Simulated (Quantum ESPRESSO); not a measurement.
# Band extrema and thermoelectric coefficients of ZrC (invented, zincblende type)

How do electrons and holes move in ZrC (invented, zincblende type)? Find the band edges, their curvature and the transport coefficients against doping.

Method: DFT PBE, scalar-relativistic, plane waves, PseudoDojo stringent norm-conserving pseudopotentials, in Quantum ESPRESSO 7.5.

## (1) The starting structure

Symmetry: F-43m, No. 216, cubic system. The conventional cell has a = 5.681 Å, b = 5.681 Å, c = 5.681 Å, α = 90.00°, β = 90.00°, γ = 90.00°. Zr has 4 C at 2.46 Å nearest. C has 4 Zr at 2.46 Å nearest. Farther neighbours are not listed.

Coordinates:

```cif
data_structure
_symmetry_space_group_name_H-M 'P 1'
_symmetry_Int_Tables_number 1
_cell_length_a 4.0172
_cell_length_b 4.0172
_cell_length_c 4.0172
_cell_angle_alpha 60.000
_cell_angle_beta 60.000
_cell_angle_gamma 60.000
_cell_volume 45.84
loop_
_atom_site_label
_atom_site_type_symbol
_atom_site_fract_x
_atom_site_fract_y
_atom_site_fract_z
_atom_site_occupancy
Zr1 Zr 0.00000 0.00000 0.00000 1
C2 C 0.25000 0.25000 0.25000 1
```

## (2) A first look on a coarse mesh

A cheap first run: it tells metal from semiconductor and sets the mesh and the occupations of what follows.

File probe.in:

```
&control
   calculation = 'scf'
   prefix = 'x'
   outdir = './tmp'
   pseudo_dir = './pseudo'
   tprnfor = .true.
   tstress = .true.
   verbosity = 'high'
/
&system
   ibrav = 0
   nat = 2
   ntyp = 2
   ecutwfc = 82.0
   occupations = 'smearing'
   smearing = 'gaussian'
   degauss = 0.01
/
&electrons
   conv_thr = 1.0d-07
   mixing_beta = 0.7
   electron_maxstep = 100
/
ATOMIC_SPECIES
 Zr     91.2240  Zr.upf
 C      12.0110  C.upf
CELL_PARAMETERS angstrom
     0.000000000    2.840560000    2.840560000
     2.840560000    0.000000000    2.840560000
     2.840560000    2.840560000    0.000000000
ATOMIC_POSITIONS crystal
 Zr     0.000000000   0.000000000   0.000000000
 C      0.250000000   0.250000000   0.250000000
K_POINTS automatic
 6 6 6 0 0 0
```

Run with:

```sh
$ OMP_NUM_THREADS=1 mpirun -n 4 pw.x -nk 4 -in probe.in > probe.out
```

The log of the run:

```text
Program PWSCF v.7.5

     This program is part of the open-source Quantum ESPRESSO suite
     for quantum simulation of materials; please cite
         "P. Giannozzi et al., J. Phys.:Condens. Matter 21 395502 (2009);
         "P. Giannozzi et al., J. Phys.:Condens. Matter 29 465901 (2017);
         "P. Giannozzi et al., J. Chem. Phys. 152 154105 (2020);
     in publications or presentations arising from this work. More details at

     Message from routine setup:
     using ibrav=0 with symmetry is DISCOURAGED, use correct ibrav instead

     G-vector sticks info
     --------------------
     sticks:   dense  smooth     PW     G-vecs:    dense   smooth      PW
     Sum        1285    1285    379                30923    30923    4909

     Using Slab Decomposition

     bravais-lattice index     =            0
     lattice parameter (alat)  =       7.5913  a.u.
     unit-cell volume          =     309.3417 (a.u.)^3
     number of atoms/cell      =            2
     number of atomic types    =            2
     number of electrons       =        16.00
     number of Kohn-Sham states=           12
     kinetic-energy cutoff     =      82.0000  Ry
     charge density cutoff     =     328.0000  Ry
     scf convergence threshold =      1.0E-07
     mixing beta               =       0.7000
     number of iterations used =            8  plain     mixing
     Exchange-correlation= PBE
                           (   1   4   3   4   0   0   0)

     celldm(1)=   7.591329  celldm(2)=   0.000000  celldm(3)=   0.000000
     celldm(4)=   0.000000  celldm(5)=   0.000000  celldm(6)=   0.000000

     crystal axes: (cart. coord. in units of alat)
               a(1) = (   0.000000   0.707107   0.707107 )
               a(2) = (   0.707107   0.000000   0.707107 )
               a(3) = (   0.707107   0.707107   0.000000 )

     reciprocal axes: (cart. coord. in units 2 pi/alat)
               b(1) = ( -0.707107  0.707107  0.707107 )
               b(2) = (  0.707107 -0.707107  0.707107 )
               b(3) = (  0.707107  0.707107 -0.707107 )

     PseudoPot. # 1 for Zr read from file:
     ./pseudo/Zr.upf
     Pseudo is Norm-conserving + core correction, Zval = 12.0
     Using radial grid of 1622 points,  6 beta functions with:
                l(1) =   0
                l(2) =   0
                l(3) =   1
                l(4) =   1
                l(5) =   2
                l(6) =   2

     PseudoPot. # 2 for C  read from file:
     ./pseudo/C.upf
     Pseudo is Norm-conserving + core correction, Zval =  4.0
     Using radial grid of 1248 points,  4 beta functions with:
                l(1) =   0
                l(2) =   0
                l(3) =   1
                l(4) =   1

     atomic species   valence    mass     pseudopotential
     Zr               12.00    91.22400     Zr( 1.00)
     C                 4.00    12.01100     C ( 1.00)

     24 Sym. Ops. (no inversion) found

                                    s                        frac. trans.

      isym =  1     identity

 cryst.   s( 1) = (     1          0          0      )
                  (     0          1          0      )
                  (     0          0          1      )

 cart.    s( 1) = (  1.0000000 -0.0000000  0.0000000 )
                  ( -0.0000000  1.0000000  0.0000000 )
                  ( -0.0000000  0.0000000  1.0000000 )

      isym =  2     180 deg rotation - cart. axis [0,0,1]

 cryst.   s( 2) = (     0          1         -1      )
                  (     1          0         -1      )
                  (     0          0         -1      )

 cart.    s( 2) = ( -1.0000000  0.0000000  0.0000000 )
                  (  0.0000000 -1.0000000  0.0000000 )
                  (  0.0000000 -0.0000000  1.0000000 )

      isym =  3     180 deg rotation - cart. axis [0,1,0]

 cryst.   s( 3) = (     0         -1          1      )
                  (     0         -1          0      )
                  (     1         -1          0      )

 cart.    s( 3) = ( -1.0000000 -0.0000000 -0.0000000 )
                  (  0.0000000  1.0000000 -0.0000000 )
                  (  0.0000000  0.0000000 -1.0000000 )

      isym =  4     180 deg rotation - cart. axis [1,0,0]

 cryst.   s( 4) = (    -1          0          0      )
                  (    -1          0          1      )
                  (    -1          1          0      )

 cart.    s( 4) = (  1.0000000  0.0000000 -0.0000000 )
                  ( -0.0000000 -1.0000000 -0.0000000 )
                  ( -0.0000000 -0.0000000 -1.0000000 )

      isym =  5     120 deg rotation - cart. axis [-1,-1,-1]

 cryst.   s( 5) = (     0          0          1      )
[...]
cart.    s( 5) = (  0.0000000  1.0000000 -0.0000000 )
[...]
isym =  6     120 deg rotation - cart. axis [-1,1,1]

 cryst.   s( 6) = (     1         -1          0      )
[...]
cart.    s( 6) = ( -0.0000000 -1.0000000 -0.0000000 )
[...]
isym =  7     120 deg rotation - cart. axis [1,1,-1]

 cryst.   s( 7) = (    -1          1          0      )
[...]
cart.    s( 7) = ( -0.0000000  1.0000000  0.0000000 )
[...]
isym =  8     120 deg rotation - cart. axis [1,-1,1]

 cryst.   s( 8) = (     0          0         -1      )
[...]
cart.    s( 8) = (  0.0000000 -1.0000000  0.0000000 )
[...]
isym =  9     120 deg rotation - cart. axis [1,1,1]

 cryst.   s( 9) = (     0          1          0      )
[...]
cart.    s( 9) = ( -0.0000000  0.0000000  1.0000000 )
[...]
isym = 10     120 deg rotation - cart. axis [-1,1,-1]

 cryst.   s(10) = (    -1          0          1      )
[...]
cart.    s(10) = (  0.0000000 -0.0000000  1.0000000 )
[...]
isym = 11     120 deg rotation - cart. axis [1,-1,-1]

 cryst.   s(11) = (     1          0         -1      )
[...]
cart.    s(11) = (  0.0000000  0.0000000 -1.0000000 )
[...]
isym = 12     120 deg rotation - cart. axis [-1,-1,1]

 cryst.   s(12) = (     0         -1          0      )
[...]
cart.    s(12) = ( -0.0000000 -0.0000000 -1.0000000 )
[...]
isym = 13     inv. 180 deg rotation - cart. axis [1,1,0]

 cryst.   s(13) = (     1          0         -1      )
[...]
cart.    s(13) = (  0.0000000 -1.0000000  0.0000000 )
[...]
isym = 14     inv. 180 deg rotation - cart. axis [1,-1,0]

[...]
9.4257   9.4360   9.4360  11.6158

     occupation numbers
     1.0000   1.0000   1.0000   1.0000   1.0000   1.0000   1.0000   1.0000
     0.0000   0.0000   0.0000   0.0000

          k = 0.2357 0.0000-0.0000 (  3863 PWs)   bands (ev):

   -42.3307 -20.2401 -20.2231 -20.2231  -1.7799   4.8098   5.5864   5.5864
     8.4823   9.2183  10.3603  12.6683

     occupation numbers
     1.0000   1.0000   1.0000   1.0000   1.0000   1.0000   1.0000   1.0000
     0.0000   0.0000   0.0000   0.0000

          k = 0.3536 0.1179-0.1179 (  3880 PWs)   bands (ev):

   -42.3278 -20.2795 -20.2326 -20.2320  -1.4546   4.6145   5.7606   5.8490
     8.3091   9.3897  10.7105  11.9905

     occupation numbers
     1.0000   1.0000   1.0000   1.0000   1.0000   1.0000   1.0000   1.0000
     0.0000   0.0000   0.0000   0.0000

          k =-0.2357-0.4714 0.4714 (  3884 PWs)   bands (ev):

   -42.3255 -20.3104 -20.2447 -20.2351  -1.2052   4.9130   5.6728   5.9647
     8.6642   9.4618   9.5091  11.4842

     occupation numbers
     1.0000   1.0000   1.0000   1.0000   1.0000   1.0000   1.0000   1.0000
     0.0000   0.0000   0.0000   0.0000

          k =-0.1179-0.3536 0.3536 (  3875 PWs)   bands (ev):

   -42.3261 -20.3018 -20.2478 -20.2292  -1.2663   4.9490   5.5526   5.8917
     8.8425   9.2091   9.7411  11.4016

     occupation numbers
     1.0000   1.0000   1.0000   1.0000   1.0000   1.0000   1.0000   1.0000
     0.0000   0.0000   0.0000   0.0000

          k = 0.0000-0.2357 0.2357 (  3873 PWs)   bands (ev):

[...]
occupation numbers
[...]
k = 0.4714 0.0000-0.0000 (  3876 PWs)   bands (ev):

[...]
occupation numbers
[...]
k =-0.1179-0.5893 0.5893 (  3886 PWs)   bands (ev):

[...]
occupation numbers
[...]
k =-0.0000-0.4714 0.4714 (  3875 PWs)   bands (ev):

[...]
occupation numbers
[...]
k =-0.7071 0.0000 0.0000 (  3892 PWs)   bands (ev):

   -42.3238 -20.3183 -20.2527 -20.2527  -1.0221   4.3058   6.7417   6.7417
     7.4408   9.8324   9.9271  10.4312

     occupation numbers
     1.0000   1.0000   1.0000   1.0000   1.0000   1.0000   0.9996   0.9996
     0.0001   0.0000   0.0000   0.0000

          k =-0.2357-0.4714 0.7071 (  3895 PWs)   bands (ev):

   -42.3255 -20.2953 -20.2567 -20.2380  -1.2034   4.7439   5.7127   6.2257
     8.1981   9.3149   9.9238  11.1542

     occupation numbers
     1.0000   1.0000   1.0000   1.0000   1.0000   1.0000   1.0000   1.0000
     0.0000   0.0000   0.0000   0.0000

          k =-0.1179-0.3536 0.5893 (  3880 PWs)   bands (ev):

   -42.3244 -20.2999 -20.2692 -20.2439  -1.0842   5.1352   5.5170   6.4341
     7.8418   9.1288   9.7626  11.0270

     occupation numbers
     1.0000   1.0000   1.0000   1.0000   1.0000   1.0000   1.0000   1.0000
     0.0000   0.0000   0.0000   0.0000

          k =-0.7071 0.2357 0.0000 (  3884 PWs)   bands (ev):

   -42.3238 -20.3037 -20.2674 -20.2531  -1.0244   4.7564   6.1102   6.7713
     7.3589   9.0915   9.8835  10.5890

     occupation numbers
     1.0000   1.0000   1.0000   1.0000   1.0000   1.0000   1.0000   0.9990
     0.0012   0.0000   0.0000   0.0000

     the Fermi energy is     7.0672 ev

!    total energy              =    -113.22721390 Ry
     estimated scf accuracy    <       0.00000008 Ry
     smearing contrib. (-TS)   =      -0.00000648 Ry
     internal energy E=F+TS    =    -113.22720742 Ry

     The total energy is F=E-TS. E is the sum of the following terms:
     one-electron contribution =     -35.53049043 Ry
     hartree contribution      =      21.62833853 Ry
     xc contribution           =     -23.82376651 Ry
     ewald contribution        =     -75.50128901 Ry

     convergence has been achieved in  13 iterations

     Forces acting on atoms (cartesian axes, Ry/au):

     atom    1 type  1   force =    -0.00000000    0.00000000    0.00000000
     atom    2 type  2   force =    -0.00000000    0.00000000    0.00000000
     The non-local contrib.  to forces
     atom    1 type  1   force =     0.00000000    0.00000000   -0.00000000
     atom    2 type  2   force =    -0.00000000   -0.00000000    0.00000000
     The ionic contribution  to forces
     atom    1 type  1   force =     0.00000000    0.00000000    0.00000000
     atom    2 type  2   force =     0.00000000   -0.00000000    0.00000000
     The local contribution  to forces
     atom    1 type  1   force =     0.00000000    0.00000000    0.00000000
     atom    2 type  2   force =    -0.00000000   -0.00000000   -0.00000000
     The core correction contribution to forces
     atom    1 type  1   force =     0.00000000   -0.00000000    0.00000000
     atom    2 type  2   force =    -0.00000000    0.00000000   -0.00000000
     The Hubbard contrib.    to forces
     atom    1 type  1   force =     0.00000000    0.00000000    0.00000000
     atom    2 type  2   force =     0.00000000    0.00000000    0.00000000
     The SCF correction term to forces
     atom    1 type  1   force =     0.00000000   -0.00000000    0.00000000
     atom    2 type  2   force =    -0.00000000    0.00000000   -0.00000000

     Total force =     0.000000     Total SCF correction =     0.000000

     Computing stress (Cartesian axis) and pressure

          total   stress  (Ry/bohr**3)                   (kbar)     P=     -255.21
  -0.00173485  -0.00000000   0.00000000         -255.21       -0.00        0.00
  -0.00000000  -0.00173485  -0.00000000           -0.00     -255.21       -0.00
   0.00000000  -0.00000000  -0.00173485            0.00       -0.00     -255.21

     kinetic stress (kbar)  11247.63     -0.00      0.00
                               -0.00  11247.63     -0.00
                               -0.00     -0.00  11247.63

     local   stress (kbar)  -6895.06      0.00      0.00
                                0.00  -6895.06      0.00
                                0.00      0.00  -6895.06

     nonloc. stress (kbar)   6930.44      0.00      0.00
                                0.00   6930.44      0.00
                                0.00      0.00   6930.44

     hartree stress (kbar)   3428.40     -0.00     -0.00
                               -0.00   3428.40      0.00
                               -0.00      0.00   3428.40

     exc-cor stress (kbar)   1402.98      0.00     -0.00
                                0.00   1402.98     -0.00
                               -0.00     -0.00   1402.98

     corecor stress (kbar)  -4401.57     -0.00      0.00
                               -0.00  -4401.57      0.00
                                0.00      0.00  -4401.57

     ewald   stress (kbar) -11968.02      0.00     -0.00
                                0.00 -11968.02      0.00
                               -0.00      0.00 -11968.02

     hubbard stress (kbar)      0.00      0.00      0.00
                                0.00      0.00      0.00
                                0.00      0.00      0.00

     DFT-D   stress (kbar)      0.00      0.00      0.00
[...]
XDM     stress (kbar)      0.00      0.00      0.00
[...]
dft-nl  stress (kbar)      0.00      0.00      0.00
                                0.00      0.00      0.00
                                0.00      0.00      0.00

     TS-vdW  stress (kbar)      0.00      0.00      0.00
                                0.00      0.00      0.00
                                0.00      0.00      0.00

     MDB     stress (kbar)      0.00      0.00      0.00
                                0.00      0.00      0.00
                                0.00      0.00      0.00

     3D-RISM stress (kbar)      0.00      0.00      0.00
                                0.00      0.00      0.00
                                0.00      0.00      0.00

     Writing all to output data dir ./tmp/x.save/ :
     XML data file, charge density, pseudopotentials, collected wavefunctions

   JOB DONE.
```

Wall time 4.9 s (4 MPI ranks of Arm Neoverse V2, shared host); peak memory 0.08 GiB.

Numbers from this step:

```
free energy                  : -1540.5347 eV
energy per atom              : -770.2673 eV
volume per atom              : 22.92 Å³
pressure                     : -25.52 GPa
gap on the ground-state mesh : 0.5876 eV
```

The cell starts stretched (-25.5 GPa), and the mesh shows a gap of 0.59 eV.

(Part 1 of 6 ends here.)

[Launcher and loader lines and one remark on files are left out of these logs.]

[Logs are printed without paths, hosts, clocks, repeated set-up lines and the standing remarks that a program may print on its own settings, such as how far it seeks lower states.]

[Hosts, paths, dates, database ids (printed as entryN), source tags and the programs' standing remarks are cut or masked in the printed files.]
